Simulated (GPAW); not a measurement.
# Screening of a field by 1T-NiTe2 monolayer, part 2 of 2

How does 1T-NiTe2 monolayer screen a perpendicular field?

GPAW 26.7.0; GPAW, PAW setups; layer in a repeated cell with vacuum, relaxation of atoms and in-plane cell (the session's first sound run).

So far. Step 5 (Field on): The dipole is now -0.0383 e Å, against -4.9e-4 in the run without a field. Step 8 (In a field): The dipole is now 0.0383 e Å, against -4.9e-4 in the run without a field.

### Step 9. In a field

Level of this step: GPAW, PAW setups; slab in vacuum (GPAW).

Contents of run.py:

```python
import json
import numpy as np
from ase import Atoms
from gpaw import GPAW, PW
from gpaw.external import ConstantElectricField

slab = Atoms(
    ['Te', 'Ni', 'Te'],
    positions=[
        [1.88181, 1.08646, 9.00000],
        [0.00000, -0.00000, 10.37575],
        [-0.00000, 2.17292, 11.75151]],
    cell=[[3.76362, 0.0, 0.0], [-1.88181, 3.25939, 0.0], [0.0, 0.0, 20.7515]],
    pbc=[True, True, False])

slab.calc = GPAW(mode=PW(400), xc='PBE', kpts={'size': (9, 9, 1), 'gamma': True},
                 occupations={'name': 'fermi-dirac', 'width': 0.05}, nbands='160%',
                 convergence={'density': 1e-05}, maxiter=200,
                 poissonsolver={'dipolelayer': 'xy'},
                 external=ConstantElectricField(0.2, [0, 0, 1]),
                 symmetry={'tolerance': 1e-3}, txt='slab.txt')
result = {}
energy = slab.get_potential_energy()
fermi = slab.calc.get_fermi_level()
v = slab.calc.get_electrostatic_potential().mean((0, 1)) - fermi
n = slab.calc.get_pseudo_density().mean((0, 1))
L = slab.cell[2, 2]
z = np.arange(len(v)) * L / len(v)
low, high = slab.positions[:, 2].min(), slab.positions[:, 2].max()
below, above = np.interp([low - 6.8, high + 6.8], z, v)
slopes = [np.interp(x, z, np.gradient(v, z)) for x in (low - 6.8, high + 6.8)]
eps = np.array([[slab.calc.get_eigenvalues(k, s) for k in range(len(slab.calc.get_ibz_k_points()))]
                for s in range(slab.calc.get_number_of_spins())]) - fermi
top, bottom = eps[eps < 0].max(), eps[eps > 0].min()
dipole = slab.get_dipole_moment()[2]
print(f'energy {energy:.4f} eV, Fermi level {fermi:.4f} eV, dipole {dipole:.5f} e A')
print(f'potential 6.8 A off the faces, from the Fermi level: lower {below:.4f} eV, upper {above:.4f} eV')
print(f'slope of the potential there: lower {slopes[0]:.5f}, upper {slopes[1]:.5f} eV/A')
print(f'nearest levels on the mesh: {top:.4f} and {bottom:.4f} eV')
print('magnetic moment', round(slab.get_magnetic_moment(), 3))
result.update(energy=energy, fermi=fermi, dipole=dipole, below=below, above=above, slopes=slopes, edges=[top, bottom],
              z=z.tolist(), v=v.tolist(), n=n.tolist(), positions=slab.positions.tolist(),
              forces=slab.get_forces(apply_constraint=False).tolist(), moments=slab.get_magnetic_moments().tolist())
json.dump(result, open('result.json', 'w'))
```

Started as:

```bash
OMP_NUM_THREADS=1 OPENBLAS_NUM_THREADS=1 python run.py
```

Output:

```text
energy -14.1416 eV, Fermi level -1.1701 eV, dipole 0.07659 e A
potential 6.8 A off the faces, from the Fermi level: lower 5.0338 eV, upper 3.9040 eV
slope of the potential there: lower 0.00008, upper -0.00009 eV/A
nearest levels on the mesh: -0.0531 and 0.0695 eV
magnetic moment 0.0
```

Run time: 2.3 min. Hardware: 1 thread of Arm Neoverse V2, shared host; peak memory 0.29 GiB.

The dipole is now 0.0766 e Å, against -4.9e-4 in the run without a field.

### Step 10. Field on

run.py, as its differences from that of step 9:

```diff
@@ -19,3 +19,3 @@
                  poissonsolver={'dipolelayer': 'xy'},
-                 external=ConstantElectricField(0.2, [0, 0, 1]),
+                 external=ConstantElectricField(0.3, [0, 0, 1]),
                  symmetry={'tolerance': 1e-3}, txt='slab.txt')
```

Output:

```text
energy -14.1512 eV, Fermi level -1.1743 eV, dipole 0.11497 e A
potential 6.8 A off the faces, from the Fermi level: lower 5.3231 eV, upper 3.6271 eV
slope of the potential there: lower 0.00007, upper -0.00009 eV/A
nearest levels on the mesh: -0.0530 and 0.0695 eV
magnetic moment 0.0
```

Run time: 2.3 min. Hardware: 1 thread; peak memory 0.29 GiB.

The electrostatic potential energy of an electron (without an applied field's), less the Fermi level, planar mean by z:

```tsv
z (Å)	electrostatic potential energy of an electron (without an applied field's), less the Fermi level, planar mean (eV)
0.0	4.47
0.5	5.32
1.0	5.32
1.5	5.32
2.0	5.32
2.5	5.32
3.0	5.32
3.5	5.32
4.0	5.32
4.5	5.32
5.0	5.32
5.5	5.31
6.0	5.30
6.5	5.23
7.0	5.02
7.5	4.24
8.0	1.47
8.5	-7.46
9.0	-17.8
9.5	-9.39
10.0	-6.24
10.5	-7.91
11.0	-6.48
11.5	-15.6
12.0	-15.3
12.5	-3.17
13.0	1.83
13.5	3.17
14.0	3.51
14.5	3.60
15.0	3.62
15.5	3.63
16.0	3.63
16.5	3.63
17.0	3.63
17.5	3.63
18.0	3.63
18.5	3.63
19.0	3.63
19.5	3.63
20.0	3.63
20.5	3.90
```

The dipole is now 0.115 e Å, against -4.9e-4 in the run without a field.

### Step 11. The series

The members are put on one axis.

This step: induced dipole against applied field (GPAW 26.7.0).

Table of dipole along the normal by field:

```tsv
field (V/Å)	dipole along the normal (e·Å)
-0.200	-0.0766
-0.100	-0.0383
-0.050	-0.0191
0.000	-4.9e-4
0.050	0.0191
0.100	0.0383
0.200	0.0766
0.300	0.115
```

### Step 12. A changed run

One more run, with changed settings.

This step: GPAW, PAW setups; slab in vacuum (GPAW 26.7.0).

run.py, as its differences from that of step 10:

```diff
@@ -3,4 +3,3 @@
 from ase import Atoms
-from gpaw import GPAW, PW
-from gpaw.external import ConstantElectricField
+from gpaw import GPAW
 
@@ -15,7 +14,6 @@
 
-slab.calc = GPAW(mode=PW(400), xc='PBE', kpts={'size': (9, 9, 1), 'gamma': True},
+slab.calc = GPAW(mode='fd', h=0.4, xc='PBE', kpts={'size': (9, 9, 1), 'gamma': True},
                  occupations={'name': 'fermi-dirac', 'width': 0.05}, nbands='160%',
-                 convergence={'density': 1e-05}, maxiter=200,
+                 convergence={'density': 1e-05}, maxiter=75,
                  poissonsolver={'dipolelayer': 'xy'},
-                 external=ConstantElectricField(0.3, [0, 0, 1]),
                  symmetry={'tolerance': 1e-3}, txt='slab.txt')
```

Output:

```text
energy -14.6417 eV, Fermi level -4.4964 eV, dipole 0.00009 e A
potential 6.8 A off the faces, from the Fermi level: lower 4.4970 eV, upper 4.4958 eV
slope of the potential there: lower -0.00000, upper 0.00000 eV/A
nearest levels on the mesh: -0.0453 and 0.0625 eV
magnetic moment 0.0
```

The job ended after 11 s (1 thread; peak memory 0.14 GiB).

The run finished. A setting was moved off its sound value on purpose, so it serves as a test and not as the result.

The fault put into the input: a grid far too coarse (mode = "fd" and h = 0.4).

The two runs compared:

```tsv
quantity	this run	sound run	difference
upper work function (eV)	4.4958	4.4634	0.0324
lower work function (eV)	4.4970	4.4646	0.0324
```

The two runs differ clearly in the upper work function: 4.50 eV against 4.46 eV.

### Step 13. Outcome

```
work function, both faces                      : 4.46 eV
dipole along the normal                        : -4.9e-4 e Å, near the numerical noise
induced dipole per field                       : 0.383 e Å per V/Å
out-of-plane polarisability per area, α/(ε0 A) : 5.65 Å
```

**Reading.** The field induces 0.383 e Å per V/Å, a polarisable thickness α/(ε0 A) of 5.65 Å beside 2.75 Å between the outermost nuclei. A perfect conductor would give the distance between its two image planes; a dielectric of thickness t gives t(1 - 1/ε). The induced dipole is linear in the field over this range. The small printed dipole stands for a step of 7.3 meV from the lower to the upper face, and the probes find -1.3 meV; values this small are near the numerical noise of both. The runs had no spin polarisation, so a magnetic state, which thin layers of d-metal atoms can have, wasn't tested. The layer's cell and atoms come from the relaxation; spin-orbit coupling and temperature are left out.

[Logs are printed without paths, hosts, clocks, repeated set-up lines and the standing remarks that a program may print on its own settings, such as how far it seeks lower states.]

[Hosts, paths, dates, database ids (printed as entryN), source tags and the programs' standing remarks are cut or masked in the printed files.]
